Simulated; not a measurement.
# Relaxing random alloy of the zinc-blende InAs-InSb line, x = 0.25 (64 atoms), part 2 of 3

Wanted: the relaxed structure of random alloy of the zinc-blende InAs-InSb line, x = 0.25 (64 atoms) and its electronic structure.

Kohn-Sham DFT, PBE, PAW (set soft_2), plane waves.

The cell: 32 In, 24 As and 8 Sb. The host structure and its lattice constant were typed by rule, without a check against the phase diagram. Only the Γ point is sampled in the main run, in a cell whose shortest periodic width is 13 Å. Spin–orbit coupling is left out.

So far. Step 3 (Cell and atoms relaxed): The relaxation changed the energy by -33.7 meV/atom, and atoms moved by 0.11 Å r.m.s., 0.22 Å at most.

## Step 4: Structure statistics after relaxation

Bonds before and after, by the cutoffs listed below:

| pair | bonds before | bonds after | mean before (Å) | mean after (Å) | spread before (Å) | spread after (Å) |
| --- | --- | --- | --- | --- | --- | --- |
| In-As | 96 | 96 | 2.729 | 2.706 | 0.028 | 0.012 |
| In-Sb | 32 | 32 | 2.725 | 2.851 | 0.024 | 0.010 |

Density 5.28 g/cm³, 31.69 Å³ an atom.

g(r), total and by pair (bins of 0.2 Å):

| r (Å) | total | In-In | In-As | In-Sb | As-As | As-Sb | Sb-Sb |
| --- | --- | --- | --- | --- | --- | --- | --- |
| 2.60 | 1.26 | 0.00 | 3.38 | 0.00 | 0.00 | 0.00 | 0.00 |
| 2.80 | 5.42 | 0.00 | 10.35 | 12.40 | 0.00 | 0.00 | 0.00 |
| 3.00 | 0.00 | 0.00 | 0.00 | 0.00 | 0.00 | 0.00 | 0.00 |
| 3.20 | 0.00 | 0.00 | 0.00 | 0.00 | 0.00 | 0.00 | 0.00 |
| 3.40 | 0.00 | 0.00 | 0.00 | 0.00 | 0.00 | 0.00 | 0.00 |
| 3.60 | 0.00 | 0.00 | 0.00 | 0.00 | 0.00 | 0.00 | 0.00 |
| 3.80 | 0.00 | 0.00 | 0.00 | 0.00 | 0.00 | 0.00 | 0.00 |
| 4.00 | 0.00 | 0.00 | 0.00 | 0.00 | 0.00 | 0.00 | 0.00 |
| 4.20 | 0.11 | 0.43 | 0.00 | 0.00 | 0.00 | 0.00 | 0.00 |
| 4.40 | 5.17 | 10.27 | 0.00 | 0.00 | 13.38 | 6.54 | 6.30 |
| 4.60 | 2.02 | 3.37 | 0.00 | 0.00 | 2.18 | 7.49 | 10.86 |
| 4.80 | 0.26 | 1.05 | 0.00 | 0.00 | 0.00 | 0.00 | 0.00 |
| 5.00 | 0.37 | 0.00 | 0.82 | 0.49 | 0.00 | 0.00 | 0.00 |
| 5.20 | 3.66 | 0.00 | 7.53 | 6.70 | 0.00 | 0.00 | 0.00 |
| 5.40 | 1.40 | 0.00 | 2.58 | 3.49 | 0.00 | 0.00 | 0.00 |
| 5.60 | 0.06 | 0.00 | 0.10 | 0.21 | 0.00 | 0.00 | 0.00 |
| 5.80 | 0.00 | 0.00 | 0.00 | 0.00 | 0.00 | 0.00 | 0.00 |
| 6.00 | 0.01 | 0.04 | 0.00 | 0.00 | 0.00 | 0.00 | 0.00 |
| 6.20 | 0.84 | 1.83 | 0.00 | 0.00 | 1.65 | 1.18 | 2.59 |
| 6.40 | 0.91 | 1.46 | 0.00 | 0.00 | 2.13 | 2.17 | 2.47 |
| 6.60 | 0.14 | 0.44 | 0.02 | 0.00 | 0.13 | 0.00 | 0.00 |
| 6.80 | 1.87 | 0.00 | 4.04 | 2.83 | 0.00 | 0.00 | 0.00 |
| 7.00 | 1.15 | 0.00 | 2.07 | 2.97 | 0.00 | 0.00 | 0.00 |
| 7.20 | 0.16 | 0.00 | 0.25 | 0.50 | 0.00 | 0.00 | 0.00 |
| 7.40 | 0.01 | 0.03 | 0.00 | 0.00 | 0.00 | 0.00 | 0.00 |
| 7.60 | 1.70 | 4.01 | 0.00 | 0.00 | 3.49 | 2.07 | 0.85 |
| 7.80 | 2.97 | 4.95 | 0.00 | 0.00 | 6.06 | 8.41 | 5.83 |

Bonds by pair of elements; cutoffs follow the first minimum of g(r), held within bounds set by covalent radii, and pairs that aren't listed don't count as bonded:

| pair A-B | cutoff (Å) | bonds | mean length (Å) | spread (Å) | shortest (Å) | B about A | A about B |
| --- | --- | --- | --- | --- | --- | --- | --- |
| In-As | 3.12 | 96 | 2.71 | 0.012 | 2.66 | 3 | 4 |
| In-Sb | 3.29 | 32 | 2.85 | 0.01 | 2.82 | 1 | 4 |

How many atoms have how many bonded neighbours:

| element | mean | 4 |
| --- | --- | --- |
| As | 4 | 24 |
| In | 4 | 32 |
| Sb | 4 | 8 |

Bond angles, per cent of each kind in bins of 5°:

| angle (°) | In-As-In | As-In-As | As-In-Sb | In-Sb-In | Sb-In-Sb |
| --- | --- | --- | --- | --- | --- |
| 100–105 | 3.5 | 0.0 | 4.4 | 6.2 | 35.7 |
| 105–110 | 50.7 | 40.9 | 75.0 | 54.2 | 64.3 |
| 110–115 | 45.8 | 56.4 | 19.1 | 37.5 | 0.0 |
| 115–120 | 0.0 | 2.7 | 1.5 | 2.1 | 0.0 |

Bond angles (no mean is given where the spread exceeds 20°):

| angle | count | mean (°) | spread (°) |
| --- | --- | --- | --- |
| In-As-In | 144 | 110 | 2.2 |
| As-In-As | 110 | 110 | 2 |
| As-In-Sb | 68 | 108 | 2.3 |
| In-Sb-In | 48 | 110 | 2.6 |
| Sb-In-Sb | 14 | 106 | 1.9 |

Rings of the network by King's shortest-path rule, up to 12 atoms, one path for each pair of neighbours; H, halogens, alkali and alkaline-earth atoms are left out, and the last column divides by all other atoms, bonded or not:

| ring size (atoms) | rings | per network atom |
| --- | --- | --- |
| 6 | 128 | 2 |

First main peaks of g(r), for some of the pairs, lie near 4.42 Å (In-In), 2.71 Å (In-As), 2.85 Å (In-Sb), 4.45 Å (As-As), 4.51 Å (As-Sb) and 4.54 Å (Sb-Sb). With the cutoffs above, all As atoms have 4, all In atoms have 4 and all Sb atoms have 4 bonded neighbours. The In-As-In angle averages 110° with a spread of 2°. All rings counted have 6 atoms.

## Step 5: Single point at the relaxed geometry

The electronic structure is read at the final geometry, in a run of its own.

Contents of input.yaml:

```yaml
crystal:
  lattice:
    - [12.61232, -0.00017, -0.07622]
    - [-0.00017, 12.71913, -0.01114]
    - [-0.07622, -0.01114, 12.64397]
  atoms:
    - { symbol: In, position: [0.99377, 0.00787, 0.00656] }
    - { symbol: As, position: [0.12487, 0.13042, 0.12524] }
    - { symbol: In, position: [0.99919, 0.24953, 0.24942] }
    - { symbol: As, position: [0.1267, 0.37372, 0.37053] }
    [... 54 atom lines left out ...]
    - { symbol: In, position: [0.49395, 0.73934, 0.75992] }
    - { symbol: Sb, position: [0.62647, 0.87878, 0.87867] }
    - { symbol: In, position: [0.7548, 0.49191, 0.7571] }
    - { symbol: As, position: [0.87498, 0.62219, 0.87864] }
    - { symbol: In, position: [0.74708, 0.76251, 0.49848] }
    - { symbol: As, position: [0.87112, 0.88068, 0.62564] }
kpoints:
  mp_grid: { grid: [1, 1, 1] }
hamiltonian:
  xc: pbe
scf:
  occupations: { method: fermi_dirac, width: 0.025 }
output:
  forces: true
  stress: true
  populations: true
  dos:
    method: { smearing: { sigma: 0.08 } }
    de: 0.05
    projected: { site_lists: { As: [As], In: [In], Sb: [Sb] } }
  eigenvalues: true
  write_density: true
  write_potential: true
  volumetric_format: npy
```

Run with:

```sh
dft run input.yaml --threads 4 --pin off --max-ram 8192MiB --backend cpu --events-out ev --progress --plain --runs-dir out
```

Numbers of over 12 decimals in the logs are rounded to 6 here.

Log:

```text
[...]
Crystal: 64 atoms, lattice volume = 2028.242 Å³
Basis set: ecut = 420 eV, 39625 PW (Γ), exchange–correlation on 180×180×180 points (8 copies of the dense FFT grid, shifted against one another)
Bands: 538, of which v1, the nominal top of the filled ones, is band 448 counted from 1 (447 counted from 0)
Symmetry: 1 space group operations
[...]
k-points: 1
[...]
SCF iter   1: F=—  HF=-347563.282488 eV  |F-HF|=—  |Δ(HF+E_count)|=         —  Δρ=1.76e-3  dr2=1.49e-1  ethr=1.77e-3  ⟨swp⟩=6.0  Hψ=1937  notcnv=0  defer=33
[...]
SCF iter  10: F=-347563.198365 eV  HF=-347563.198365 eV  |F-HF|=5.05e-8  |Δ(HF+E_count)|=   5.88e-8  Δρ=9.99e-7  dr2=7.04e-8  ethr=1.12e-11  ⟨swp⟩=13.0  Hψ=4373  notcnv=0
SCF 1 converged in 10 iterations: F = -347563.198365 eV  dr2 = 7.04e-8
[...]
SCF converged after 10 iterations
Free energy (F): -347563.198365 eV
[...]
Internal energy: -347563.148251 eV  (E = F + TS)
E sigma→0 (E₀):  -347563.173308 eV
Entropy (-TS):   -0.050114 eV (-0.783 meV/atom)
Fermi energy:    6.781507 eV
[...]
--- Forces (eV/Å), atoms counted from 1 ---
  atom   1  In     0.00960383    -0.00082550    -0.00094740
  atom   2  As    -0.01182556    -0.00642177     0.00247546
  atom   3  In     0.00891313     0.00136185    -0.00212222
  atom   4  As    -0.01101864    -0.00294512     0.00931528
  atom   5  In     0.00195375     0.00391802     0.00426795
  atom   6  As    -0.00297380     0.00364239    -0.00739868
  atom   7  In     0.01516472     0.00312347    -0.00424204
  atom   8  As    -0.00165449    -0.00590521    -0.00089181
  atom   9  In     0.01596938    -0.00388841    -0.00488467
  atom  10  Sb    -0.01060186     0.00932287     0.00895409
  atom  11  In     0.01456464     0.00060930    -0.01200307
  atom  12  As    -0.01251805    -0.00352985     0.00124968
  atom  13  In     0.00697315    -0.01016689    -0.01248540
  atom  14  As    -0.00526174     0.00335987     0.00542038
[...]
atom  63  In     0.00359918     0.00130858    -0.00563256
  atom  64  As    -0.02286822     0.01176731     0.02116914
  max |Σ_I F_I| component: 1.50e-5 eV/Å
--- Stress (GPa, compression-positive) ---
        0.001360       0.006591      -0.003181
        0.006591       0.013461      -0.009672
       -0.003181      -0.009672      -0.007174
  P = ⅓ Tr σ = 0.0025 GPa (0.025 kbar)
--- Band table (eV) ---
[...]
--- Löwdin populations: 64 sites ---
  site symbol       q [e]
     0     In     12.7856
     1     As     15.2570
     2     In     12.7103
[...]
63     As     15.2468
  spilling = 0.001260 (of n_electrons = 896.000000)
```

Wall time 48 s (4 threads of Arm Neoverse V2, shared host); peak memory 3.1 GiB.

The run gave:

- free energy: -347563.1984 eV
- free energy per atom: -5430.6750 eV/atom
- SCF cycles: 10
- pressure: 0.002549 GPa
- r.m.s. force component: 0.00691 eV/Å
- longest force: 0.03331 eV/Å
- Fermi energy: 6.782 eV
- levels partly filled by over 2 per cent: 3
- spilling of the projection: 0.00126

Löwdin charges by element (they lack the spilled electrons, 0.018 e an atom on average):

| element | coordination | atoms | mean charge (e) | spread | least | most |
| --- | --- | --- | --- | --- | --- | --- |
| As | all | 24 | -0.254 | 0.0041 | -0.261 | -0.245 |
| In | all | 32 | 0.214 | 0.0725 | 0.0532 | 0.293 |
| Sb | all | 8 | 0.0446 | 0.0063 | 0.0368 | 0.0566 |

Charge against the make-up of the first shell:

| Sb neighbours of In | atoms | mean charge (e) |
| --- | --- | --- |
| 0 | 11 | 0.291 |
| 1 | 13 | 0.215 |
| 2 | 5 | 0.139 |
| 3 | 3 | 0.057 |

Density of states as counts of states in windows of 1 eV (from the Fermi level), total and the larger projections:

| from (eV) | to (eV) | total | As p | In p | In s | Sb p | As s |
| --- | --- | --- | --- | --- | --- | --- | --- |
| -14 | -12 | 0.0 | 0.0 | 0.0 | 0.0 | 0.0 | 0.0 |
| -12 | -11 | 2.0 | 0.0 | 0.0 | 0.6 | 0.0 | 1.2 |
| -11 | -10 | 34.8 | 0.4 | 6.1 | 4.0 | 0.2 | 22.5 |
| -10 | -9 | 17.5 | 0.1 | 3.6 | 1.1 | 0.1 | 8.3 |
| -9 | -8 | 9.6 | 0.1 | 2.1 | 0.6 | 0.0 | 0.5 |
| -8 | -6 | 0.0 | 0.0 | 0.0 | 0.0 | 0.0 | 0.0 |
| -6 | -5 | 26.1 | 8.7 | 1.3 | 13.2 | 2.5 | 0.1 |
| -5 | -4 | 23.9 | 7.7 | 1.6 | 10.2 | 2.2 | 1.4 |
| -4 | -3 | 12.0 | 3.9 | 0.2 | 4.8 | 1.0 | 1.4 |
| -3 | -2 | 59.3 | 28.4 | 21.2 | 0.9 | 8.0 | 0.1 |
| -2 | -1 | 41.6 | 26.0 | 10.4 | 0.0 | 4.7 | 0.0 |
| -1 | 0 | 28.7 | 11.9 | 5.8 | 1.3 | 8.7 | 0.5 |
| 0 | 1 | 10.4 | 2.1 | 2.6 | 2.9 | 1.0 | 1.2 |
| 1 | 2 | 19.3 | 3.9 | 6.7 | 4.3 | 1.2 | 1.2 |
| 2 | 3 | 40.7 | 8.0 | 14.5 | 8.8 | 3.1 | 3.0 |
| 3 | 4 | 19.3 | 6.0 | 6.0 | 4.6 | 1.6 | 0.0 |

Between -26 and -14 eV lie 320 more states.

The stored curve holds about 576 of the 896 electrons; the rest, give or take the few that broadening carries across the Fermi level, lie in deeper levels below its range.

The levels nearest the highest filled one (over half full), pooled over k-points and spins:

| level less the highest filled one (eV) | occupation |
| --- | --- |
| -0.710 | 2 |
| -0.657 | 2 |
| -0.655 | 2 |
| -0.605 | 2 |
| -0.0347 | 1.93 |
| 0 | 1.74 |
| 0.0868 | 0.338 |
| 0.514 | 0 |
| 0.537 | 0 |
| 0.710 | 0 |
| 0.732 | 0 |
| 1.52 | 0 |

Valence density in the ac plane at fractional y = 0.128, with atoms of As and Sb within 0.2 Å of it. It is the smooth field of the valence electrons, not physical close to the nuclei.

Ten steps, logarithmic in the rise over the least value, from '0' (0 e/Å³) to '9' (23 e/Å³), each cell a mean:
```
000000000001111110000000000001111110
000000000012455321000000000012455311
000000000013799621000000000014798521
000000000012587421000000000013687421
000000000011222210000000000011232210
000000000000010000000000000000111000
001111110000000000001111110000000000
012454321000000000012354311000000000
113798521000000000013799521000000000
113687421000000000013688521000000000
012233211000000000011233210000000000
000111100000000000000111100000000000
000000000001111110000000000001111100
000000000011344311000000000012354210
000000000013699621000000000014798521
000000000013688521000000000013697421
000000000011233211000000000011233210
000000000000111100000000000000111100
001111110000000000001111110000000000
012354311000000000012355311000000000
013799521000000000013799621000000000
013687421000000000013687421000000000
011233210000000000011233210000000000
000111000000000000000011000000000000
```
Columns run along a (12.6 Å), rows up along c (12.6 Å). Atoms in or near the plane, at fractional coordinates: As at (0.12, 0.13), As at (0.38, 0.37), Sb at (0.12, 0.62), As at (0.38, 0.88), As at (0.63, 0.13), As at (0.87, 0.37), As at (0.63, 0.62), As at (0.87, 0.88).

Electrostatic potential energy in the ac plane at fractional y = 0.128, with atoms of As and Sb within 0.2 Å of it. With pseudopotentials it is smooth inside the atoms' cores, unlike the true potential.

Ten even steps from '0' (-11 eV) to '9' (11 eV), each cell a mean:
```
999999999998766789999999999998767889
999999999985132258999999999984232268
999999999971599328999999999961799248
999999999973266148999999999972475158
999999999987533589999999999987433689
999999999899999999899999998889989999
988656788999999999998877888899999999
973000158999999999985222368999999999
850000017999999999971599338999999999
850000027999999999972487248999999999
985211378999999999986322578999999999
998878899999999999888888999899999999
999999999999877888899999999998877899
999999999986222368999999999985222379
999999999972499328999999999961698248
999999999972388238999999999961587158
999999999986322478999999999986323589
899999999889888899999999999999888999
998877888899999999998777889999999999
985222268999999999985222268999999999
961699238999999999971699338999999999
972486148999999999972376248999999999
986423589999999999987433589999999999
899988999999999999999988999899999998
```
Columns run along a (12.6 Å; values clipped at the 3rd and 97th percentile), rows up along c (12.6 Å). Atoms in or near the plane, at fractional coordinates: As at (0.12, 0.13), As at (0.38, 0.37), Sb at (0.12, 0.62), As at (0.38, 0.88), As at (0.63, 0.13), As at (0.87, 0.37), As at (0.63, 0.62), As at (0.87, 0.88).

Mean Löwdin charges: As -0.25, In +0.21, Sb +0.04 e. Charges this small depend on the projection, at times even in sign. The charge on In changes by -0.077 e for each Sb neighbour that takes the place of another kind, on average. Within 0.4 eV of the Fermi level the largest share is As p (56 % of the projected weight).

A closer look about In13, whose charge lies farthest from its element's mean: 8 atoms, nearest first, numbered in the order of the input, with positions taken from that point.

| atom | x | y | z | distance (Å) | bonds | Löwdin charge (e) |
| --- | --- | --- | --- | --- | --- | --- |
| In13 | 0.00 | 0.00 | 0.00 | 0.00 | 4 | 0.05 |
| As14 | 1.53 | 1.60 | 1.52 | 2.69 | 4 | -0.25 |
| Sb28 | -1.68 | -1.67 | 1.56 | 2.83 | 4 | 0.04 |
| Sb10 | -1.65 | 1.59 | -1.68 | 2.84 | 4 | 0.04 |
| Sb32 | 1.57 | -1.63 | -1.72 | 2.84 | 4 | 0.06 |
| In33 | 3.00 | -0.01 | 3.13 | 4.33 | 4 | 0.21 |
| In7 | -0.10 | 3.11 | 3.08 | 4.38 | 4 | 0.29 |
| In43 | 3.11 | 3.10 | -0.13 | 4.39 | 4 | 0.29 |

The column of bonds counts only the pairs In-As within 3.12 Å, In-Sb within 3.29 Å; other neighbours, such as metal atoms beside each other in a compound, aren't counted, and periodic images can show an atom twice.

## Step 6: K-mesh 2×2×2

A denser mesh tests the sampling of the Brillouin zone.

Changes to input.yaml since step 5:

```diff
@@ -8,3 +8,3 @@
 kpoints:
-  mp_grid: { grid: [1, 1, 1] }
+  mp_grid: { grid: [2, 2, 2] }
 hamiltonian:
@@ -22,4 +22 @@
   eigenvalues: true
-  write_density: true
-  write_potential: true
-  volumetric_format: npy
```

Log:

```text
[...]
Crystal: 64 atoms, lattice volume = 2028.242 Å³
Basis set: ecut = 420 eV, 39625 PW (Γ), exchange–correlation on 180×180×180 points (8 copies of the dense FFT grid, shifted against one another)
Bands: 538, of which v1, the nominal top of the filled ones, is band 448 counted from 1 (447 counted from 0)
Symmetry: 1 space group operations
[...]
k-points: 8
[...]
SCF iter   1: F=—  HF=-347567.029376 eV  |F-HF|=—  |Δ(HF+E_count)|=         —  Δρ=2.21e-3  dr2=2.42e-1  ethr=1.77e-3  ⟨swp⟩=6.0  Hψ=15556  notcnv=0  defer=100
[...]
SCF iter   9: F=—  HF=-347566.923036 eV  |F-HF|=—  |Δ(HF+E_count)|=   9.25e-7  Δρ=1.38e-6  dr2=1.85e-7  ethr=1.12e-11  ⟨swp⟩=10.8  Hψ=21716  notcnv=0
SCF iter  10: F=-347566.923036 eV  HF=-347566.923036 eV  |F-HF|=1.40e-8  |Δ(HF+E_count)|=   5.66e-8  Δρ=4.50e-7  dr2=5.83e-9  ethr=1.12e-11  ⟨swp⟩=3.1  Hψ=11506  notcnv=0
SCF 1 converged in 10 iterations: F = -347566.923036 eV  dr2 = 5.83e-9
[...]
SCF converged after 10 iterations
Free energy (F): -347566.923036 eV
[...]
Internal energy: -347566.917422 eV  (E = F + TS)
E sigma→0 (E₀):  -347566.920229 eV
Entropy (-TS):   -0.005614 eV (-0.088 meV/atom)
Fermi energy:    6.773366 eV
[...]
Σ components = -347566.923036   (vs F -347566.923036, Δ=0.00e0)
--- Forces (eV/Å), atoms counted from 1 ---
  atom   1  In    -0.01688432     0.00510040     0.00355805
  atom   2  As    -0.00725216    -0.05185235    -0.01123927
  atom   3  In     0.05090378     0.04792375     0.00948677
  atom   4  As     0.00432949    -0.06073157     0.00600781
[...]
atom  64  As    -0.06452788    -0.02159243    -0.00261967
  max |Σ_I F_I| component: 1.67e-6 eV/Å
--- Stress (GPa, compression-positive) ---
       -0.510345       0.004225       0.136791
        0.004225      -0.753081       0.007698
        0.136791       0.007698      -0.588107
  P = ⅓ Tr σ = -0.6172 GPa (-6.172 kbar)
--- Band table (eV; the first three rows and the last of 8) ---
[...]
--- Löwdin populations: 64 sites ---
  site symbol       q [e]
     0     In     12.7963
     1     As     15.2415
     2     In     12.7173
[...]
63     As     15.2311
  spilling = 0.001278 (of n_electrons = 896.000000)
```

It took 9.6 min on 4 threads; peak memory 7.4 GiB.

The program notes that it cut back its work space to fit the memory limit.

Geometry and reference: those of the single point at the relaxed geometry.

Forces differ from those of the single point at the relaxed geometry by 58 meV/Å r.m.s.; the energy by -58 meV/atom and the pressure by -0.62 GPa. It took 9.6 min and 10 cycles; the reference's time can't be set against it, since the two runs asked for unlike analyses.

(Part 2 of 3 ends here.)

[Logs are printed without paths, hosts, clocks, repeated set-up lines and the standing remarks that a program may print on its own settings, such as how far it seeks lower states.]

[Hosts, paths, dates, database ids (printed as entryN), source tags and the programs' standing remarks are cut or masked in the printed files.]
